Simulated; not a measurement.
## Te2Pd (1T monolayer): band gap by G0W0 on PBEsol

Wanted: the gap of Te2Pd (1T monolayer) with a many-body correction, and the time that it takes.

Main program and level: unnamed code; PBEsol, then G0W0 on it, plane waves, PAW.

**1. Starting point**

The cell holds 3 atoms: 1 Pd and 2 Te. Its edges and angles: a = 3.971 Å, b = 3.971 Å, c = 28.600 Å, α = 90.0°, β = 90.0°, γ = 120.0°. Vacuum lies along c.

The structure was relaxed with PBEsol. The runs that relaxed it are not among those shown. Spin-orbit coupling is left out unless a step names it. The default PAW set here is soft_2. Its files were made with PBE. The Coulomb interaction is cut off across the vacuum.

**2. Bands along the symmetry lines**

Levels along a band path and on the mesh show where this functional puts the band edges.

This step: DFT, PBEsol, plane waves, PAW.

Contents of input.yaml:

```yaml
crystal:
  lattice:
    - [3.9710432562, 0.0, 0.0]
    - [-1.9855216281, 3.4390243394, 0.0]
    - [0.0, 0.0, 28.6]
  atoms:
    - { symbol: Pd, position: [0.0, 0.0, 0.5] }
    - { symbol: Te, position: [0.3333333333, 0.6666666667, 0.5475690904] }
    - { symbol: Te, position: [0.6666666667, 0.3333333333, 0.4524309096] }
  periodic: [true, true, false]
kpoints:
  mp_grid: { grid: [6, 6, 1] }
  band_path:
    path:
      - [0, 0, 0]
      - [0.5, 0, 0]
      - [0.3333333333333, 0.3333333333333, 0]
      - [0, 0, 0]
    npoints: 10
hamiltonian:
  xc: pbesol
scf:
  occupations: { method: fermi_dirac, width: 0.02 }
  n_extra_bands: 5
output:
  eigenvalues: true
  write_density: true
  write_potential: true
  elf: true
  volumetric_format: npy
```

Run with:

```sh
dft run input.yaml --threads 4 --pin off --max-ram 13824MiB --backend cpu --events-out ev --progress --plain --runs-dir out
```

Numbers of over 12 decimals in the logs are rounded to 6 here.

The program printed:

```text
scf.n_extra_bands = 5 over 25 filled bands (N_el = 50.0): the run solves 30 bands
Engine: dft, aarch64-unknown-linux-gnu
Pseudopotentials: kind: paw
Pseudopotential: Pd, paw, valence charge 18, recommended cutoff 420 eV (normal), Pd.paw
Pseudopotential: Te, paw, valence charge 16, recommended cutoff 420 eV (normal), Te.paw
Functional definition: PBEsol
  exchange = pbesol_x
  correlation = pbesol_c
Crystal: 3 atoms, lattice volume = 390.576 Å³
Basis set: ecut = 420 eV, 7715 PW (Γ)
Bands: 30, of which v1, the nominal top of the filled ones, is band 25 counted from 1 (24 counted from 0)
Symmetry: 12 space group operations
Space group: P-3m1 (ITA 164), of the structure as read, at distance tolerance 7.3e-5 Å
k-points: 7 of 36
Non-local potential: Pd, projectors of the file, l = 0: 2, l = 1: 2, l = 2: 2, l = 3: 1
Non-local potential: Te, projectors of the file, l = 0: 2, l = 1: 2, l = 2: 2, l = 3: 2
PAW form: soft (Blöchl's): semilocal exchange-correlation on the pseudo side does not see the compensation charge
PAW frozen core: Pd, regenerated for the run's functional, and the local potential with it (the file was generated under x = pbe(κ = 0.804, μ = 0.219515), c = pbe(β = 0.066725))
PAW frozen core: Te, regenerated for the run's functional, and the local potential with it (the file was generated under x = pbe(κ = 0.804, μ = 0.219515), c = pbe(β = 0.066725))
PAW one-centre angular grid: Pd, 590 points (default); XC on 64 Gauss nodes
PAW one-centre angular grid: Te, 590 points (default); XC on 64 Gauss nodes
Initial density: superposition of atomic densities (neutral atoms: chi_scale 0, normalization atom), corrected by the library's trained network
Initial wavefunctions: pseudopotential atomic-orbital guess
Functional: x = pbesol(κ = 0.804, μ = 0.123457), c = pbesol(β = 0.046)
SCF iter   1: F=—  HF=-20710.299428 eV  |F-HF|=—  |Δ(HF+E_count)|=         —  Δρ=4.12e-3  dr2=8.90e-2  ethr=1.77e-3  ⟨swp⟩=16.0  Hψ=1536  notcnv=0
preconditioner: auto → Resta (q_TF=auto, 1.937 Å⁻¹)  ε∞=2.1  [insulator: Δε(μ)=0.533 eV  Ē_g=8.259 eV  σ=0.020 eV  W_gap=1.00  n_scr=46 (ndim 8)  ℏωp=8.8 eV  f_vac=0.765  D(μ)=0.00/eV (n_scr^D=0)  ε∞_Penn≈2.1  vacuum switching on, ρ_ref=4.9e-3 e/Å³]
SCF iter   2: F=—  HF=-20710.305349 eV  |F-HF|=—  |Δ(HF+E_count)|=   5.92e-3  Δρ=4.58e-3  dr2=1.39e-1  ethr=1.78e-4  ⟨swp⟩=4.3  Hψ=585  notcnv=0  defer=2
SCF iter   3: F=—  HF=-20710.284505 eV  |F-HF|=—  |Δ(HF+E_count)|=   2.08e-2  Δρ=7.25e-4  dr2=3.47e-3  ethr=1.78e-4  ⟨swp⟩=3.0  Hψ=331  notcnv=0  defer=2
SCF iter   4: F=—  HF=-20710.284302 eV  |F-HF|=—  |Δ(HF+E_count)|=   2.02e-4  Δρ=3.41e-4  dr2=9.82e-4  ethr=6.95e-6  ⟨swp⟩=4.3  Hψ=534  notcnv=0  defer=2
SCF iter   5: F=—  HF=-20710.284016 eV  |F-HF|=—  |Δ(HF+E_count)|=   2.86e-4  Δρ=8.36e-5  dr2=4.67e-5  ethr=1.96e-6  ⟨swp⟩=3.3  Hψ=424  notcnv=0  defer=2
SCF iter   6: F=—  HF=-20710.284094 eV  |F-HF|=—  |Δ(HF+E_count)|=   7.76e-5  Δρ=2.23e-5  dr2=2.94e-6  ethr=9.34e-8  ⟨swp⟩=3.4  Hψ=443  notcnv=0  defer=2
SCF iter   7: F=-20710.284094 eV  HF=-20710.284094 eV  |F-HF|=6.57e-8  |Δ(HF+E_count)|=   6.00e-7  Δρ=3.96e-6  dr2=8.32e-8  ethr=2.00e-10  ⟨swp⟩=8.7  Hψ=1096  notcnv=0
SCF 1 converged in 7 iterations: F = -20710.284094 eV  dr2 = 8.32e-8
  greatest PAW one-centre occupation: 0.999 electrons in one spin orbital (limit 2), on the Pd atom at site 0 (counted from 0), in its partial waves of l = 0
NSCF: frozen V_eff on 31 k-points
WARN: The output density's exchange-correlation potential varies sharply where the density is thin. Do not read a vacuum level from v_tot or v_xc, or from such a field of the output density. On a cell that repeats whose density bears no net charge and no dipole along the vacuum's axis use v_es (v_loc + v_h of the components); under efield.dipole_correction with no amplitude use v_es + v_field, which holds any externa [...]
SCF converged after 7 iterations
Free energy (F): -20710.284094 eV
Harris-Foulkes:  -20710.284094 eV  (|F-HF|=6.57e-8)
Internal energy: -20710.284093 eV  (E = F + TS)
E sigma→0 (E₀):  -20710.284094 eV
Entropy (-TS):   -0.000001 eV (-0.000 meV/atom)
Fermi energy:    -4.410055 eV
--- Per-component energies (eV) ---
  E_band       = -1556.211553
  E_kinetic    = 875.821222
  E_local      = -100417.180305  (includes V_loc(G=0)·N_el)
  E_nonlocal   = -397.559885
  E_hartree    = 49946.351218
  E_xc         = -414.734931
  E_vxc        = -419.895673  (∫ρ·V_xc dr)
  E_paw        = -12854.197789  (= ΣΔE_a)
  E_vpaw       = -1090.103538  (= ΣTr[D̂ρ^β])
  E_aug_tail   = -0.000177  (compensation charges beyond the density's cutoff)
  E_ewald      = 42550.164399
  E_core_change = 1.052154  (= ΣΔE_core)
  E_smearing   = -0.000001  (= −TS)
  E_closure    = -0.000000  (closes the sum)
  Σ components = -20710.284094   (vs F -20710.284094, Δ=0.00e0)
--- Band table (eV; the first three rows and the last of 7) ---
  k-point 0: bands = [... 21 lower, -6.6999, -5.3731, -4.6346, -4.6346, -2.8769, -2.8769, -0.6855 (-0.6877°), -0.6612, ... 1 higher]
  k-point 1: bands = [... 21 lower, -7.0168, -5.7165, -5.0751, -4.9639, -4.1628, -3.0582, -0.2401 (-0.2434°), -0.1237, ... 1 higher]
  k-point 2: bands = [... 21 lower, -7.5276, -7.0030, -6.1239, -5.8006, -3.9225, -3.1037, -0.8018, 0.4252, ... 1 higher]
  k-point 6: bands = [... 21 lower, -8.0886, -7.2257, -6.7511, -6.7511, -4.0551, -4.0551, 0.3889, 1.8628, ... 1 higher]
  ° read free of the cell's end (the report's vacuum.weakly_bound_levels)
```

The job ended after 3.7 s (4 threads of Arm Neoverse V1, shared host; peak memory 0.69 GiB).

Reading the cycles: dr2 is the Hartree energy of the density residual (eV), the measure of convergence; HF is the Harris–Foulkes estimate of the energy, which meets the free energy F at convergence.

This step gave:

```
filled bands                    : 25
gap                             : 0.2535 eV
valence top at                  : Γ
conduction bottom at            : k = (0.200, 0.000, 0.000)
least direct gap                : 0.5562 eV
cell height                     : 28.60 Å
thickness between outer atoms   : 2.721 Å
ionisation potential (top face) : 4.635 eV
electron affinity (top face)    : 4.381 eV
```

Over mesh and path the gap is 0.253 eV, from k = Γ to k = (0.200, 0.000, 0.000). The least direct gap found is 0.556 eV, at k = (0.200, 0.000, 0.000). The program's warnings for this run: xc potential rough in thin density.

Electronic bands along the path, in eV, zero at the top of the highest nominally filled band:

```
  point  band 22  band 23  band 24  band 25  band 26  band 27  band 28  band 29
      Γ    -2.07    -0.74     0.00     0.00     1.76     1.76     3.95     3.97
halfway    -2.71    -1.71    -0.94    -0.59     0.32     1.53     4.25     4.81
      M    -3.31    -2.78    -2.18    -1.75     1.10     1.55     3.57     4.96
halfway    -3.36    -3.14    -2.01    -1.76     0.70     1.00     4.53     5.99
      K    -3.45    -2.59    -2.12    -2.12     0.58     0.58     5.02     6.50
halfway    -2.92    -1.77    -1.71    -0.44     0.57     0.88     4.92     5.03
      Γ    -2.07    -0.74     0.00     0.00     1.76     1.76     3.95     3.97
```

ELF in the ca plane at fractional y = 0.000, with atoms of Pd within 0.2 Å of it. It is the smooth field of the valence electrons, not physical close to the nuclei.

Values, 6 rows by 16 columns, each cell a mean:
```
0.00 0.00 0.00 0.00 0.00 0.01 0.08 0.23 0.46 0.38 0.18 0.04 0.01 0.00 0.00 0.00
0.00 0.00 0.00 0.00 0.01 0.10 0.36 0.44 0.29 0.33 0.45 0.25 0.04 0.00 0.00 0.00
0.00 0.00 0.00 0.00 0.03 0.28 0.63 0.53 0.31 0.42 0.59 0.55 0.13 0.01 0.00 0.00
0.00 0.00 0.00 0.00 0.02 0.24 0.59 0.54 0.30 0.42 0.58 0.48 0.11 0.01 0.00 0.00
0.00 0.00 0.00 0.00 0.01 0.06 0.24 0.35 0.33 0.31 0.35 0.15 0.02 0.00 0.00 0.00
0.00 0.00 0.00 0.00 0.00 0.01 0.06 0.23 0.45 0.42 0.15 0.03 0.00 0.00 0.00 0.00
```
Columns run along c (16.0 Å, from fractional 0.20 to 0.76 of the cell), rows up along a (4.0 Å). Atoms in or near the plane, at fractional coordinates: Pd at (0.50, 0.00).

Valence density in the ca plane at fractional y = 0.000, with atoms of Pd within 0.2 Å of it. It is the smooth field of the valence electrons, not physical close to the nuclei.

Values in units of 1e0 e/Å³, 6 rows by 16 columns, each cell a mean:
```
0.0 0.0 0.0 0.0 0.0 0.0 0.0 0.3 6.2 2.9 0.1 0.0 0.0 0.0 0.0 0.0
0.0 0.0 0.0 0.0 0.0 0.0 0.1 0.2 0.6 0.4 0.2 0.0 0.0 0.0 0.0 0.0
0.0 0.0 0.0 0.0 0.0 0.0 0.1 0.3 0.2 0.3 0.3 0.1 0.0 0.0 0.0 0.0
0.0 0.0 0.0 0.0 0.0 0.0 0.1 0.3 0.2 0.3 0.2 0.1 0.0 0.0 0.0 0.0
0.0 0.0 0.0 0.0 0.0 0.0 0.1 0.2 1.4 0.7 0.1 0.0 0.0 0.0 0.0 0.0
0.0 0.0 0.0 0.0 0.0 0.0 0.0 0.3 8.5 4.1 0.1 0.0 0.0 0.0 0.0 0.0
```
Columns run along c (16.0 Å, from fractional 0.20 to 0.76 of the cell), rows up along a (4.0 Å). Atoms in or near the plane, at fractional coordinates: Pd at (0.50, 0.00).

**3. One-shot GW**

G0W0 replaces the xc potential by a self-energy built once from the orbitals of the start. Levels are corrected in the window of bands that the input names, at points of the mesh.

This step: G0W0 on PBEsol, plane waves, PAW.

input.yaml, the sections that differ from step 2:

```yaml
kpoints:
  mp_grid: { grid: [6, 6, 1] }
scf:
  occupations: { method: fixed }
  convergence: { dr2_threshold: 1.0e-10 }
gw:
  n_empty_bands: 519
  ecut_chi: 70.0
  qp_bands: [v2, c2]
  qp_kpoints: band_edges
  screening: { model: contour_deformation }
# crystal, hamiltonian: as in step 2
# output: removed
```

The program printed:

```text
[...]
Crystal: 3 atoms, lattice volume = 390.576 Å³
Basis set: ecut = 420 eV, 7715 PW (Γ)
Bands: 30, of which v1, the nominal top of the filled ones, is band 25 counted from 1 (24 counted from 0)
Symmetry: 12 space group operations
[...]
k-points: 7 of 36
[...]
SCF iter   1: F=—  HF=-20710.303671 eV  |F-HF|=—  |Δ(HF+E_count)|=         —  Δρ=4.23e-3  dr2=8.88e-2  ethr=1.77e-3  ⟨swp⟩=6.4  Hψ=1044  notcnv=0  defer=21
[...]
SCF iter  10: F=-20710.284094 eV  HF=-20710.284094 eV  |F-HF|=3.27e-11  |Δ(HF+E_count)|=  4.73e-11  Δρ=5.68e-8  dr2=9.68e-12  ethr=1.00e-12  ⟨swp⟩=21.7  Hψ=1243  notcnv=0
SCF 1 converged in 10 iterations: F = -20710.284094 eV  dr2 = 9.68e-12
[...]
NSCF: frozen V_eff on 7 k-points
G₀W₀ screening: q 1/7
[... further progress lines ...]
SCF converged after 10 iterations
Free energy (F): -20710.284094 eV
[...]
Internal energy: -20710.284094 eV  (E = F + TS)
E sigma→0 (E₀):  -20710.284094 eV
Fermi energy:    -4.634485 eV
[...]
--- Band table (eV; the first three rows and the last of 7) ---
  k-point 0: bands = [... 21 lower, -6.6998, -5.3729, -4.6345, -4.6345, -2.8767, -2.8767, -0.6851 (-0.6873°), -0.6610, ... 1 higher]
  k-point 1: bands = [... 21 lower, -7.0167, -5.7164, -5.0750, -4.9637, -4.1626, -3.0581, -0.2397 (-0.2431°), -0.1233, ... 1 higher]
  k-point 2: bands = [... 21 lower, -7.5275, -7.0029, -6.1238, -5.8004, -3.9223, -3.1035, -0.8017, 0.4255, ... 1 higher]
  k-point 6: bands = [... 21 lower, -8.0886, -7.2256, -6.7510, -6.7510, -4.0550, -4.0550, 0.3890, 1.8631, ... 1 higher]
  ° read free of the cell's end (the report's vacuum.weakly_bound_levels)
--- G₀W₀: contour deformation, 8 samples at zero and on the imaginary axis and 1 off it, 36 q-points, 519 empty bands' worth ---
  eigenvalues of the whole cell's RPA ε∞ on this k-mesh (on a slab, of 1 + 4πα/V) = 1.1833, 12.1819, 12.1819; static W/v taken at q = 0 is 0.279140
  gw.qp_kpoints: band_edges: 6 of 7 stored k-points solved, in 1 pass; an edge of the gap read off the rows below is read off those points alone
    valence top: of the k-points left out ik 3 came nearest to being solved in a further pass, in band 25 (counted from 1, as in the quasiparticle table): it holds the edge there only if its correction is more favourable than any solved in that band by at least 1.691 eV; those differ by 0.127 eV
    conduction bottom: of the k-points left out ik 3 came nearest to being solved in a further pass, in band 26 (counted from 1, as in the quasiparticle table): it holds the edge there only if its correction is more favourable than any solved in that band by at least 0.582 eV; those differ by 0.084 eV
  `?` marks the rows in doubt; gw_qp.tsv's column doubts and the gw_qp event give each row's grounds
    ik  band        ε_KS         Σx   Σc(E_QP)       V_xc       Z   E_QP_lin       E_QP  E_QP is
     0    24     -4.6345   -15.8407     0.5720   -15.2066  0.6557    -4.6969    -4.6966  root
     0    25     -4.6345   -15.8407     0.5720   -15.2066  0.6557    -4.6969    -4.6966  root
     0    26     -2.8767   -16.6884    -2.7205   -19.7898  0.6479    -2.4861    -2.4959  root
     0    27     -2.8767   -16.6884    -2.7205   -19.7898  0.6479    -2.4861    -2.4959  root
     1    24     -5.0750   -17.5485     1.1668   -16.3263  0.6628    -5.1268    -5.1304  root
     1    25     -4.9637   -14.1993     0.7232   -13.3419  0.6412    -5.0997    -5.0980  root
     1    26     -4.1626   -15.7178    -2.1903   -18.2491  0.6563    -3.8096    -3.8216  root
     1    27     -3.0581   -15.3563    -2.9462   -18.6411  0.6276    -2.7111    -2.7194  root
     2    24     -6.1238   -18.3149     1.8649   -16.3762  0.6376    -6.1981    -6.1975  root
     2    25     -5.8004   -17.0398     1.4294   -15.5382  0.6302    -5.8730    -5.8727  root
     2    26     -3.9223   -15.0251    -2.3920   -17.7137  0.6394    -3.6136    -3.6257  root
     2    27     -3.1035   -15.1643    -3.0347   -18.5334  0.6201    -2.7627    -2.7691  root
     4    24     -6.3453   -21.6269     2.4770   -19.1378  0.6391    -6.3574    -6.3573  root
     4    25     -5.0718   -16.0805     1.0213   -14.9552  0.6432    -5.1769    -5.1758  root
     4    26     -4.0664   -14.4183    -2.5387   -17.2722  0.6493    -3.7386    -3.7512  root
     4    27     -3.7536   -14.6702    -2.6517   -17.6341  0.6349    -3.4303    -3.4413  root ?
     5    24     -6.7776   -20.9711     2.8735   -18.0455  0.6217    -6.8307    -6.8298  root
     5    25     -6.0610   -18.3660     1.9545   -16.3307  0.6337    -6.1422    -6.1418  root
     5    26     -4.0762   -14.6189    -2.5107   -17.4407  0.6468    -3.7541    -3.7651  root
     5    27     -3.5329   -14.8517    -3.0204   -18.1923  0.6218    -3.1976    -3.2127  root
     6    24     -6.7510   -24.4463     3.5418   -20.8976  0.6139    -6.7580    -6.7580  root
     6    25     -6.7510   -24.4463     3.5418   -20.8976  0.6139    -6.7580    -6.7580  root
     6    26     -4.0550   -14.2012    -2.7128   -17.2230  0.6413    -3.7342    -3.7459  root
     6    27     -4.0550   -14.2012    -2.7128   -17.2230  0.6413    -3.7342    -3.7459  root
```

Wall time 3.7 min (4 threads); peak memory 3.6 GiB; 14 min of CPU time.

This step gave:

```yaml
bands_summed: 544
plane_waves_in_the_screening_matrix: 537
q_points_in_the_mesh: 36
g0w0_gap_over_the_corrected_points: 0.8750 eV
k_of_the_valence_top: 0, 0, 0
k_of_the_conduction_bottom: 0, 0.1667, 0
starting_gap_on_the_mesh: 0.4718 eV
z_at_the_valence_top: 0.6557
z_at_the_conduction_bottom: 0.6563
least_direct_g0w0_gap_over_the_corrected_points: 1.276 eV
```

Over 6 of 7 irreducible mesh points the G0W0 gap is 0.875 eV, from k = Γ to k = (0.000, 0.167, 0.000). The PBEsol gap of this run on the mesh is 0.472 eV. The two states that bound the G0W0 gap lie that far apart at the start, so the correction of the gap is 0.875 − 0.472 = +0.403 eV. The start of this run differs from the step before in occupations. The program marks 1 of the 24 corrected levels as in doubt (Σc rises), neither edge state among them.

Labels follow the order of the start: v1 is the top filled band, c1 the lowest empty one; levels that stay degenerate share a row, the window can cut a multiplet, doubted levels are not marked in this list, bands outside the window were not corrected, and the list may be a part of the corrected levels. The levels before and after the correction (eV, zero at the valence-band top of each column):

```
           conduction bottom  valence top
Kohn-Sham               0.47         0.00
     G0W0               0.87         0.00
```

```
                    level  occupation  energy (eV)
Kohn-Sham         Γ v2-v1           2        0.000
Kohn-Sham         Γ c1-c2           0        1.758
Kohn-Sham  (0 0.167 0) v2           2       -0.441
Kohn-Sham  (0 0.167 0) v1           2       -0.329
Kohn-Sham  (0 0.167 0) c1           0        0.472
Kohn-Sham  (0 0.167 0) c2           0        1.576
     G0W0         Γ v2-v1           2        0.000
     G0W0         Γ c1-c2           0        2.201
     G0W0  (0 0.167 0) v2           2       -0.434
     G0W0  (0 0.167 0) v1           2       -0.401
     G0W0  (0 0.167 0) c1           0        0.875
     G0W0  (0 0.167 0) c2           0        1.977
```

The parts of the quasiparticle energy for the two states that bound the G0W0 gap, in eV on the run's own scale (QP = start + Σx + Σc − Vxc, with Σc at the quasiparticle energy):

```
             edge                      k  band   start       Σx      Σc      Vxc      Z      QP
      valence top                      Γ    24  −4.635  −15.841   0.572  −15.207  0.656  −4.697
conduction bottom  (0.000, 0.167, 0.000)    26  −4.163  −15.718  −2.190  −18.249  0.656  −3.822
```

(Continued in part 2 of 2.)

[Paths, hosts, dates, memory and timing lines, banners, echoed tables and standing remarks are left out of the program output.]

[Logs are printed without paths, hosts, clocks, repeated set-up lines and the standing remarks that a program may print on its own settings, such as how far it seeks lower states.]

[Runs of the session that timed out or met a known fault of the program may be left out.]

[Cells called generated may have been cut or substituted from an entry of the Crystallography Open Database or the Materials Project.]

[Hosts, paths, dates, database ids (printed as entryN), source tags and the programs' standing remarks are cut or masked in the printed files.]
